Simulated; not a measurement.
**Simulated XPS, UPS and emission spectra of H9CN6Cl**

Aim: the valence spectrum of H9CN6Cl from He I to hard X-rays, and which orbitals make each feature.

Main program and level: unnamed code; DFT, LDA, plane-wave PAW, default files, scalar-relativistic, in the first sound run; inputs show where later runs differ.

## Step 1: The starting structure

The structure is hexagonal, space group P6_3/m (No. 176). The conventional cell has a = 7.775 Å, b = 7.775 Å, c = 6.858 Å, α = 90.00°, β = 90.00°, γ = 120.00°. Nearest to Cl lie 3 H at 2.43 Å. N has 2 H at 1.02 Å and 1 N at 1.40 Å nearest. Nearest to N lie 1 H at 1.03 Å and 1 C at 1.34 Å and 1 N at 1.40 Å. C has 3 N at 1.34 Å nearest. H has 1 N at 1.02 Å nearest. Nearest to H lie 1 N at 1.03 Å. Farther neighbours and most contacts between anions are not listed.

As a file:

```xyz
34
Lattice="7.7748 0.0000 0.0000 -3.8874 6.7332 0.0000 0.0000 0.0000 6.8578" Properties=species:S:1:pos:R:3 pbc="T T T"
Cl    0.0000    4.4888    1.7144
Cl    3.8874    2.2444    5.1433
N     1.9468    1.3250    1.7144
N     4.0615    4.3846    1.7144
N     5.6539    1.0235    1.7144
N     1.9406    5.4081    5.1433
N    -0.1741    2.3485    5.1433
N    -1.7665    5.7097    5.1433
N     0.5495    1.2222    1.7144
N    -3.1037    5.6462    1.7144
N     2.5542    6.5980    1.7144
N     3.3379    5.5110    5.1433
N     6.9911    1.0870    5.1433
N     1.3332    0.1352    5.1433
C     0.0000    0.0000    1.7144
C     0.0000    0.0000    5.1433
H     1.6532    4.8811    4.3141
H    -0.4869    2.8609    4.3141
H    -1.1663    5.7243    4.3141
H     2.2342    1.8521    0.8852
H     4.3743    3.8722    0.8852
H     5.0537    1.0088    0.8852
H     2.2342    1.8521    2.5437
H     4.3743    3.8722    2.5437
H     5.0537    1.0088    2.5437
H     1.6532    4.8811    5.9726
H    -0.4869    2.8609    5.9726
H    -1.1663    5.7243    5.9726
H    -0.0481    2.0604    1.7144
H    -2.0790    5.7446    1.7144
H     2.1270    5.6613    1.7144
H     3.9355    4.6727    5.1433
H     5.9664    0.9886    5.1433
H     1.7604    1.0719    5.1433
```

## Step 2: The base run

First the ground state, then the DOS by atom and shell, which the cross sections turn into spectra. The DOS is taken on a denser mesh than the density.

input.yaml reads:

```yaml
crystal:
  lattice:
    - [7.7747996539, 0.0, 0.0]
    - [-3.8873998269, 6.7331740096, 0.0]
    - [0.0, 0.0, 6.857761]
  atoms:
    - { symbol: Cl, position: [0.3333333333, 0.6666666667, 0.25] }
    - { symbol: Cl, position: [0.6666666667, 0.3333333333, 0.75] }
    - { symbol: "N", position: [0.348801, 0.196792, 0.25] }
    - { symbol: "N", position: [0.847991, 0.651199, 0.25] }
    - { symbol: "N", position: [0.803208, 0.152009, 0.25] }
    - { symbol: "N", position: [0.651199, 0.803208, 0.75] }
    - { symbol: "N", position: [0.152009, 0.348801, 0.75] }
    - { symbol: "N", position: [0.196792, 0.847991, 0.75] }
    - { symbol: "N", position: [0.161438, 0.181513, 0.25] }
    - { symbol: "N", position: [0.020075, 0.838562, 0.25] }
    - { symbol: "N", position: [0.818487, 0.979925, 0.25] }
    - { symbol: "N", position: [0.838562, 0.818487, 0.75] }
    - { symbol: "N", position: [0.979925, 0.161438, 0.75] }
    - { symbol: "N", position: [0.181513, 0.020075, 0.75] }
    - { symbol: C, position: [0.0, 0.0, 0.25] }
    - { symbol: C, position: [0.0, 0.0, 0.75] }
    - { symbol: H, position: [0.575097, 0.724926, 0.62908] }
    - { symbol: H, position: [0.149829, 0.424903, 0.62908] }
    - { symbol: H, position: [0.275074, 0.850171, 0.62908] }
    - { symbol: H, position: [0.424903, 0.275074, 0.12908] }
    - { symbol: H, position: [0.850171, 0.575097, 0.12908] }
    - { symbol: H, position: [0.724926, 0.149829, 0.12908] }
    - { symbol: H, position: [0.424903, 0.275074, 0.37092] }
    - { symbol: H, position: [0.850171, 0.575097, 0.37092] }
    - { symbol: H, position: [0.724926, 0.149829, 0.37092] }
    - { symbol: H, position: [0.575097, 0.724926, 0.87092] }
    - { symbol: H, position: [0.149829, 0.424903, 0.87092] }
    - { symbol: H, position: [0.275074, 0.850171, 0.87092] }
    - { symbol: H, position: [0.146824, 0.306014, 0.25] }
    - { symbol: H, position: [0.15919, 0.853176, 0.25] }
    - { symbol: H, position: [0.693986, 0.84081, 0.25] }
    - { symbol: H, position: [0.853176, 0.693986, 0.75] }
    - { symbol: H, position: [0.84081, 0.146824, 0.75] }
    - { symbol: H, position: [0.306014, 0.15919, 0.75] }
kpoints:
  mp_grid: { grid: [3, 3, 4] }
  band_path:
    path:
      - [[0.0, 0.0, 0.0], [0.5, 0.0, 0.0], [0.333333, 0.333333, 0.0], [0.0, 0.0, 0.0], [0.0, 0.0, 0.5], [0.5, 0.0, 0.5], [0.333333, 0.333333, 0.5], [0.0, 0.0, 0.5]]
      - [[0.5, 0.0, 0.5], [0.5, 0.0, 0.0]]
      - [[0.333333, 0.333333, 0.5], [0.333333, 0.333333, 0.0]]
    npoints: 6
scf:
  occupations: { method: fermi_dirac, width: 0.02 }
  n_extra_bands: 40
hamiltonian:
  xc: lda
  pseudopotentials: { kind: paw }
output:
  forces: true
  stress: true
  dos:
    projected:
      site_lists:
        Cl1: [0, 1]
        N3: [2, 3, 4, 5, 6, 7]
        N9: [8, 9, 10, 11, 12, 13]
        C15: [14, 15]
        H17: [16, 17, 18, 19, 20, 21, 22, 23, 24, 25, 26, 27]
        H29: [28, 29, 30, 31, 32, 33]
    de: 0.05
    e_range: [-30, 12]
    nscf_kmesh: { grid: [6, 6, 6] }
  fatbands: true
  write_density: true
  write_potential: true
  elf: true
  volumetric_format: npy
```

On the command line:

```sh
dft run input.yaml --threads 4 --pin off --max-ram 8192MiB --backend cpu --events-out ev --progress --plain --runs-dir out
```

Numbers of over 12 decimals in the logs are rounded to 6 here.

What it wrote:

```text
scf.n_extra_bands = 40 over 50 filled bands (N_el = 100.0): the run solves 90 bands
Engine: dft, x86_64-unknown-linux-gnu
Pseudopotentials: kind: paw
Pseudopotential: Cl, paw, valence charge 7, recommended cutoff 420 eV (normal), Cl.paw
Pseudopotential: N, paw, valence charge 5, recommended cutoff 420 eV (normal), N.paw
Pseudopotential: C, paw, valence charge 4, recommended cutoff 420 eV (normal), C.paw
Pseudopotential: H, paw, valence charge 1, recommended cutoff 420 eV (normal), H.paw
Functional definition: SPW92
  exchange = slater_x
  correlation = pw_c
Crystal: 34 atoms, lattice volume = 358.997 Å³
Basis set: ecut = 420 eV, 7025 PW (Γ)
Bands: 90, of which v1, the nominal top of the filled ones, is band 50 counted from 1 (49 counted from 0)
Symmetry: 12 space group operations
Space group: P63/m (ITA 176), of the structure as read, at distance tolerance 7.1e-5 Å
k-points: 9 of 36
Non-local potential: Cl, projectors of the file, l = 0: 2, l = 1: 2, l = 2: 2
Non-local potential: N, projectors of the file, l = 0: 2, l = 1: 2, l = 2: 1
Non-local potential: C, projectors of the file, l = 0: 2, l = 1: 2, l = 2: 1
Non-local potential: H, projectors of the file, l = 0: 2, l = 1: 1
PAW form: soft (Blöchl's): semilocal exchange-correlation on the pseudo side does not see the compensation charge
PAW frozen core: Cl, regenerated for the run's functional, and the local potential with it (the file was generated under x = pbe(κ = 0.804, μ = 0.219515), c = pbe(β = 0.066725))
PAW frozen core: N, regenerated for the run's functional, and the local potential with it (the file was generated under x = pbe(κ = 0.804, μ = 0.219515), c = pbe(β = 0.066725))
PAW frozen core: C, regenerated for the run's functional, and the local potential with it (the file was generated under x = pbe(κ = 0.804, μ = 0.219515), c = pbe(β = 0.066725))
PAW one-centre angular grid: Cl, 110 points (default); XC on 64 Gauss nodes
PAW one-centre angular grid: N, 110 points (default); XC on 64 Gauss nodes
PAW one-centre angular grid: C, 110 points (default); XC on 64 Gauss nodes
PAW one-centre angular grid: H, 110 points (default); XC on 64 Gauss nodes
Initial density: superposition of atomic densities (neutral atoms: chi_scale 0, normalization atom), corrected by the library's trained network
Initial wavefunctions: pseudopotential atomic-orbital guess
Functional: x = slater, c = lda
SCF iter   1: F=—  HF=-7347.008360 eV  |F-HF|=—  |Δ(HF+E_count)|=         —  Δρ=8.49e-3  dr2=2.33e-1  ethr=1.77e-3  ⟨swp⟩=6.0  Hψ=3731  notcnv=0  defer=86
preconditioner: auto → Resta (q_TF=auto, 2.205 Å⁻¹)  ε∞=2.4  [insulator: Δε(μ)=4.167 eV  Ē_g=16.638 eV  σ=0.020 eV  W_gap=1.00  n_scr=70 (ndim 8)  ℏωp=19.6 eV  f_vac=0.133  D(μ)=0.00/eV (n_scr^D=0)  ε∞_Penn≈2.4]
SCF iter   2: F=—  HF=-7346.946262 eV  |F-HF|=—  |Δ(HF+E_count)|=   6.21e-2  Δρ=4.01e-3  dr2=4.51e-2  ethr=2.33e-4  ⟨swp⟩=1.9  Hψ=970  notcnv=0  defer=305
SCF iter   3: F=—  HF=-7346.933634 eV  |F-HF|=—  |Δ(HF+E_count)|=   1.26e-2  Δρ=1.09e-3  dr2=5.48e-3  ethr=4.51e-5  ⟨swp⟩=2.1  Hψ=714  notcnv=0  defer=311
SCF iter   4: F=—  HF=-7346.932715 eV  |F-HF|=—  |Δ(HF+E_count)|=   9.19e-4  Δρ=4.75e-4  dr2=6.73e-4  ethr=5.48e-6  ⟨swp⟩=2.0  Hψ=871  notcnv=0  defer=311
SCF iter   5: F=—  HF=-7346.932636 eV  |F-HF|=—  |Δ(HF+E_count)|=   7.88e-5  Δρ=1.55e-4  dr2=8.18e-5  ethr=6.73e-7  ⟨swp⟩=2.0  Hψ=900  notcnv=0  defer=311
SCF iter   6: F=—  HF=-7346.932986 eV  |F-HF|=—  |Δ(HF+E_count)|=   3.50e-4  Δρ=3.73e-5  dr2=6.01e-6  ethr=8.18e-8  ⟨swp⟩=2.8  Hψ=1009  notcnv=0  defer=311
SCF iter   7: F=—  HF=-7346.932987 eV  |F-HF|=—  |Δ(HF+E_count)|=   7.25e-7  Δρ=1.56e-5  dr2=7.06e-7  ethr=6.01e-9  ⟨swp⟩=2.0  Hψ=906  notcnv=0  defer=311
SCF iter   8: F=-7346.932987 eV  HF=-7346.932987 eV  |F-HF|=1.56e-8  |Δ(HF+E_count)|=   3.59e-8  Δρ=3.34e-6  dr2=3.10e-8  ethr=1.00e-10  ⟨swp⟩=17.7  Hψ=6759  notcnv=0
SCF 1 converged in 8 iterations: F = -7346.932987 eV  dr2 = 3.10e-8
  greatest PAW one-centre occupation: 0.893 electrons in one spin orbital (limit 2), on the Cl atom at site 1 (counted from 0), in its partial waves of l = 0
NSCF: frozen V_eff on 57 k-points
NSCF: frozen V_eff on 32 k-points
SCF converged after 8 iterations
Free energy (F): -7346.932987 eV
Harris-Foulkes:  -7346.932987 eV  (|F-HF|=1.56e-8)
Internal energy: -7346.932987 eV  (E = F + TS)
E sigma→0 (E₀):  -7346.932987 eV
Fermi energy:    1.778728 eV
--- Per-component energies (eV) ---
  E_band       = -797.978995
  E_kinetic    = 2322.887290
  E_local      = -7078.634182  (includes V_loc(G=0)·N_el)
  E_nonlocal   = 712.110369
  E_hartree    = 2485.517267
  E_xc         = -1157.630357
  E_vxc        = -1452.420249  (∫ρ·V_xc dr)
  E_paw        = -2868.287530  (= ΣΔE_a)
  E_vpaw       = -272.931804  (= ΣTr[D̂ρ^β])
  E_aug_tail   = -0.020745  (compensation charges beyond the density's cutoff)
  E_ewald      = -1764.342276
  E_core_change = 1.467177  (= ΣΔE_core)
  E_smearing   = -0.000000  (= −TS)
  E_closure    = 0.000000  (closes the sum)
  Σ components = -7346.932987   (vs F -7346.932987, Δ=0.00e0)
--- Forces (eV/Å), atoms counted from 1 ---
  atom   1  Cl     0.00000000    -0.00000000     0.00000000
  atom   2  Cl    -0.00000000     0.00000000     0.00000000
  atom   3  N     -0.80655914    -0.22022758     0.00000000
  atom   4  N      0.21255689     0.80861450     0.00000000
  atom   5  N      0.59400225    -0.58838691     0.00000000
  atom   6  N      0.80655914     0.22022758     0.00000000
  atom   7  N     -0.21255689    -0.80861450     0.00000000
  atom   8  N     -0.59400225     0.58838691     0.00000000
  atom   9  N      0.53031693    -0.70177621     0.00000000
  atom  10  N     -0.87291449    -0.10837983     0.00000000
  atom  11  N      0.34259756     0.81015604     0.00000000
  atom  12  N     -0.53031693     0.70177621     0.00000000
  atom  13  N      0.87291449     0.10837983     0.00000000
  atom  14  N     -0.34259756    -0.81015604     0.00000000
  atom  15  C      0.00000000    -0.00000000     0.00000000
  atom  16  C     -0.00000000     0.00000000     0.00000000
  atom  17  H     -0.11428909    -0.10147934    -0.23450805
  atom  18  H     -0.03073914     0.14971693    -0.23450805
  atom  19  H      0.14502823    -0.04823759    -0.23450805
  atom  20  H      0.11428909     0.10147934    -0.23450805
  atom  21  H      0.03073914    -0.14971693    -0.23450805
  atom  22  H     -0.14502823     0.04823759    -0.23450805
  atom  23  H      0.11428909     0.10147934     0.23450805
  atom  24  H      0.03073914    -0.14971693     0.23450805
  atom  25  H     -0.14502823     0.04823759     0.23450805
  atom  26  H     -0.11428909    -0.10147934     0.23450805
  atom  27  H     -0.03073914     0.14971693     0.23450805
  atom  28  H      0.14502823    -0.04823759     0.23450805
  atom  29  H     -0.21721024     0.33025640     0.00000000
  atom  30  H      0.39461556     0.02298138     0.00000000
  atom  31  H     -0.17740532    -0.35323779     0.00000000
  atom  32  H      0.21721024    -0.33025640     0.00000000
  atom  33  H     -0.39461556    -0.02298138     0.00000000
  atom  34  H      0.17740532     0.35323779     0.00000000
  max |Σ_I F_I| component: 2.22e-16 eV/Å
--- Stress (GPa, compression-positive) ---
       -3.968949       0.000000       0.000000
       -0.000000      -3.968949       0.000000
        0.000000       0.000000      -1.766488
  P = ⅓ Tr σ = -3.2348 GPa (-32.348 kbar)
--- Band table (eV; the first three rows and the last of 9) ---
  k-point 0: bands = [... 46 lower, -0.6360, -0.6360, -0.6161, -0.6161, 3.9374, 4.8454, 5.1240, 5.5006, ... 36 higher]
  k-point 1: bands = [... 46 lower, -0.5919, -0.5919, -0.5908, -0.5908, 4.2717, 4.7989, 5.0464, 5.8019, ... 36 higher]
  k-point 2: bands = [... 46 lower, -0.5654, -0.5654, -0.5654, -0.5654, 4.8405, 4.8405, 5.1659, 5.1659, ... 36 higher]
  k-point 8: bands = [... 46 lower, -0.6404, -0.6404, -0.5351, -0.5351, 4.9611, 4.9611, 5.2512, 5.2512, ... 36 higher]
```

The job ended after 44 s (4 threads of AMD EPYC 7B13 (Zen 3), shared host; peak memory 1.6 GiB; 2.7 min of CPU time).

Numbers from this step:

```yaml
free_energy: -7346.9330 eV
fermi_energy: 1.779 eV
symmetry_operations: 12
pressure: -3.235 GPa
gap_on_the_k_mesh: 4.355 eV
zero_of_energy: valence-band maximum
share_of_occupied_states_in_no_projected_shell: 0.0088 of the occupied states in the window
gap_on_the_path: 4.314 eV
least_direct_gap_on_the_path: 4.443 eV
valence_top_on_path: 0.0418 eV
```

Electronic bands along the path, in eV, zero at the valence-band maximum; v1 is the highest filled band, c1 the lowest empty one:

```csv
point,v4,v3,v2,v1,c1,c2,c3,c4
Γ,-0.22,-0.22,-0.20,-0.20,4.36,5.26,5.54,5.92
halfway,-0.23,-0.19,-0.18,-0.05,4.40,5.29,5.55,5.56
M,-0.23,-0.19,-0.18,0.04,4.51,5.22,5.33,5.56
halfway,-0.22,-0.19,-0.11,0.02,4.60,5.11,5.33,5.56
K,-0.20,-0.20,-0.03,-0.03,4.84,4.84,5.33,5.56
halfway,-0.20,-0.19,-0.18,-0.03,4.43,5.30,5.48,5.55
Γ,-0.22,-0.22,-0.20,-0.20,4.36,5.26,5.54,5.92
halfway,-0.17,-0.17,-0.17,-0.17,4.69,5.22,5.46,6.22
A,-0.15,-0.15,-0.15,-0.15,5.26,5.26,5.58,5.58
halfway,-0.18,-0.18,-0.15,-0.15,5.32,5.32,5.51,5.51
L,-0.21,-0.21,-0.16,-0.16,5.37,5.37,5.44,5.44
halfway,-0.22,-0.22,-0.13,-0.13,5.38,5.38,5.51,5.51
H,-0.22,-0.22,-0.12,-0.12,5.38,5.38,5.67,5.67
halfway,-0.19,-0.19,-0.15,-0.15,5.33,5.33,5.51,5.51
A,-0.15,-0.15,-0.15,-0.15,5.26,5.26,5.58,5.58
jump to L,-0.21,-0.21,-0.16,-0.16,5.37,5.37,5.44,5.44
halfway,-0.22,-0.21,-0.17,-0.06,4.79,5.34,5.45,5.52
M,-0.23,-0.19,-0.18,0.04,4.51,5.22,5.33,5.56
jump to H,-0.22,-0.22,-0.12,-0.12,5.38,5.38,5.67,5.67
halfway,-0.23,-0.21,-0.09,-0.09,5.10,5.10,5.34,5.48
K,-0.20,-0.20,-0.03,-0.03,4.84,4.84,5.33,5.56
```

Of the projections kept (Cl s, Cl p, N s, N p, C p, H s, not projected), the largest for each band there; the rest of the weight can lie on other orbitals:

```csv
point,v4,v3,v2,v1,c1,c2,c3,c4
Γ,Cl p 0.78,Cl p 0.78,Cl p 0.74,Cl p 0.74,H s 0.54,C p 0.46,C p 0.50,H s 0.35
M,Cl p 0.81,Cl p 0.77,Cl p 0.79,Cl p 0.59,H s 0.50,H s 0.47,N p 0.46,C p 0.51
K,Cl p 0.57,Cl p 0.57,Cl p 0.61,Cl p 0.61,H s 0.48,H s 0.48,N p 0.46,C p 0.51
Γ,Cl p 0.78,Cl p 0.78,Cl p 0.74,Cl p 0.74,H s 0.54,C p 0.46,C p 0.50,H s 0.35
A,Cl p 0.69,Cl p 0.69,Cl p 0.69,Cl p 0.69,C p 0.43,C p 0.43,H s 0.45,H s 0.45
L,Cl p 0.83,Cl p 0.83,Cl p 0.71,Cl p 0.71,C p 0.44,C p 0.44,H s 0.43,H s 0.43
```

The DOS has structure finer than the step of the table below, so its rows give means over 1 eV, whole bins alone (the curve runs from -22.1 to 11.7 eV). Peaks (eV: height): total -13.7: 75.5, -8.8: 59.0, -0.7: 47.5, -0.2: 57.0; N 2p -8.8: 39.3, -6.9: 33.5, -6.5: 34.6, -0.7: 36.7; Cl 3p -0.2: 41.2; H 1s -13.7: 13.9, -9.3: 8.11, -8.8: 10.4, -6.9: 8.77; Cl 3s -11.9: 38.1.

DOS against E, zero at the valence-band maximum; means over each step; 7 of 8 lines; values in states/eV/cell:

```csv
E (eV),total,N 2p,Cl 3p,H 1s,Cl 3s,C 2p,N 2s
-21,2.51,0.258,5.5e-5,0.281,0,6.2e-4,1.43
-20,1.49,0.152,0,0.163,0,3.2e-4,0.851
-19,8.00,0.890,8.7e-5,1.02,0,0.866,5.14
-18,0,0,0,0,0,0,0
-17,0,0,0,0,0,0,0
-16,1.38,0.419,0,0.214,0,6.1e-5,0.554
-15,2.62,0.794,0,0.406,0,1.2e-4,1.05
-14,7.93,1.62,4.6e-4,1.46,0.00735,1.23,3.50
-13,0.0715,0.0146,0,0.0133,3.9e-5,0.0111,0.0315
-12,4.00,0.0455,0,0.115,3.81,0.00752,0.0151
-11,0,0,0,0,0,0,0
-10,0,0,0,0,0,0,0
-9,12.0,7.46,0.0186,2.22,0.0843,0.612,1.14
-8,1.03,0.709,5.7e-4,0.150,4.4e-4,0.135,1.8e-4
-7,17.6,13.0,0.0260,3.54,0.0248,0.662,0.0390
-6,5.38,4.03,0.00800,0.777,0.00797,0.467,0.0408
-5,0.0601,0.0284,2.1e-4,0.00983,0,0.0211,0
-4,3.94,1.93,0.00550,0.567,7.1e-4,1.41,4.0e-4
-3,0,0,0,0,0,0,0
-2,2.95,2.31,0.145,0.186,2.6e-4,8.8e-4,0.231
-1,14.8,11.1,2.06,0.871,0.00141,0.0607,0.554
0,14.3,4.31,9.17,0.316,5.4e-4,0.0403,0.267
1,0,0,0,0,0,0,0
2,0,0,0,0,0,0,0
3,0,0,0,0,0,0,0
4,0.221,0.0158,0.00141,0.115,0.00246,0.00103,0.0522
5,5.63,1.52,0.0513,1.33,0.0185,1.48,0.576
6,6.01,0.895,0.0971,2.06,0.0104,0.466,0.962
7,8.74,1.19,0.0889,2.95,0.00636,0.0989,0.903
8,10.1,2.18,0.0939,2.72,0.00699,0.286,1.56
9,13.4,3.41,0.0864,3.26,0.00396,0.276,1.20
10,10.6,2.16,0.0474,2.09,0.00223,0.167,0.471
11,12.9,1.62,0.0391,1.95,0.00124,0.166,0.459
```

Sums over each group's atoms; a table of it gives point samples, which can step over narrow peaks. DOS of the group against E, zero at the valence-band maximum; 7 of 10 lines; values in states/eV:

```csv
E (eV),N3: N 2p,N9: N 2p,Cl1: Cl 3p,H17: H 1s,Cl1: Cl 3s,C15: C 2p,H29: H 1s
-14,0,0,0,0,0,0,0
-12,0.00451,0.0165,0,0.0110,1.76,0.00348,0.0424
-10,0,0,0,0,0,0,0
-8,0,0,0,0,0,0,0
-6,0,0,0,0,0,0,0
-4,0.900,1.51,0.00663,0.653,0.00103,1.76,5.7e-5
-2,0.132,0.00173,0.0111,0.00308,0,3.4e-5,0.00881
0,0.301,1.74,3.59,0.102,2.6e-4,0.00873,0.00435
2,0,0,0,0,0,0,0
4,0,0,0,0,0,0,0
6,0.582,0.285,0.126,2.13,0.0151,0.104,0.682
8,0.785,0.370,0.0680,1.29,0.00789,0.173,0.980
10,0.812,0.733,0.0333,0.812,0.00167,0.150,0.658
```

This run's widths, added to any smearing of the DOS itself: Gaussian 0.2 eV, Lorentzian 0.05 eV plus 0.05 an eV of depth. Intensity against binding energy, zero at the valence-band maximum; values in % of the maximum within 13 eV:

```csv
binding energy (eV),21.2 eV,60 eV,1486.7 eV,5414.7 eV
0,33.9,21.8,31.2,23.1
2,2.86,3.17,1.03,0.960
4,12.3,11.3,0.999,0.625
6,11.2,11.5,1.32,1.09
8,7.22,7.67,1.71,2.08
10,2.73,3.47,2.69,4.55
12,-,5.50,40.2,91.3
14,-,9.65,11.7,14.9
16,-,3.92,4.65,5.69
18,-,3.85,5.96,7.17
20,-,4.78,7.67,9.07
22,-,1.05,1.65,1.99
```

Maxima picked by a test of local sharpness, so broad peaks and shoulders can be missing; peaks within 0.45 eV of a curve's cut are left out. Valence peaks, by row:

```csv
photon energy (eV),binding energy (eV),height (% of the maximum within 13 eV),main shell,its share (%)
21.2,8.743,28.17,N 2p,79.15
21.2,6.593,63.19,N 2p,82.25
21.2,4.243,12.85,N 2p,56.23
21.2,1.593,24.04,N 2p,89.66
21.2,0.6435,98.02,N 2p,80.77
21.2,0.1935,100,Cl 3p,71.55
60,20.49,6.412,N 2s,61.93
60,18.84,12.17,N 2s,68.93
60,15.44,8.432,N 2p,43.03
60,13.64,15.71,N 2s,47.89
60,11.89,5.837,Cl 3s,72.97
60,8.743,30.23,N 2p,84.6
60,6.593,64.32,N 2p,92.54
60,4.243,11.7,N 2p,70.87
60,1.593,27.46,N 2p,89.88
60,0.6435,100,N 2p,90.64
60,0.1935,60.14,N 2p,51.33
1487,20.49,10.43,N 2s,84.72
1487,18.84,19.16,N 2s,97.44
1487,15.44,9.598,N 2s,80.93
1487,13.64,18.91,N 2s,88.51
1487,11.89,43.87,Cl 3s,97.31
1487,9.243,8.509,N 2s,60.62
1487,8.793,7.873,N 2s,52.72
1487,6.593,5.934,N 2p,73.53
1487,1.593,7.654,N 2s,47.75
1487,0.6435,31.49,Cl 3p,60.94
1487,0.1935,100,Cl 3p,93.9
5415,20.49,12.26,N 2s,85.83
5415,18.84,22.71,N 2s,97.89
5415,15.44,11.48,N 2s,80.55
5415,13.64,23.83,N 2s,83.62
5415,11.89,100,Cl 3s,98.66
5415,9.243,10.36,N 2s,59.27
5415,1.593,6.784,N 2s,64.15
5415,0.6435,23.06,Cl 3p,61.18
5415,0.1935,74.37,Cl 3p,92.83
```

[end of part 1 of 4]

[Logs are printed without paths, hosts, clocks, repeated set-up lines and the standing remarks that a program may print on its own settings, such as how far it seeks lower states.]

[Hosts, paths, dates, database ids (printed as entryN), source tags and the programs' standing remarks are cut or masked in the printed files.]

[Maps of the electrostatic potential energy from the program leave out the sawtooth potential of an applied field or a dipole correction, so their vacuum need not be flat; work functions include it.]

[Peak lists hold at most the 14 tallest peaks of each spectrum; further lines can be left out.]
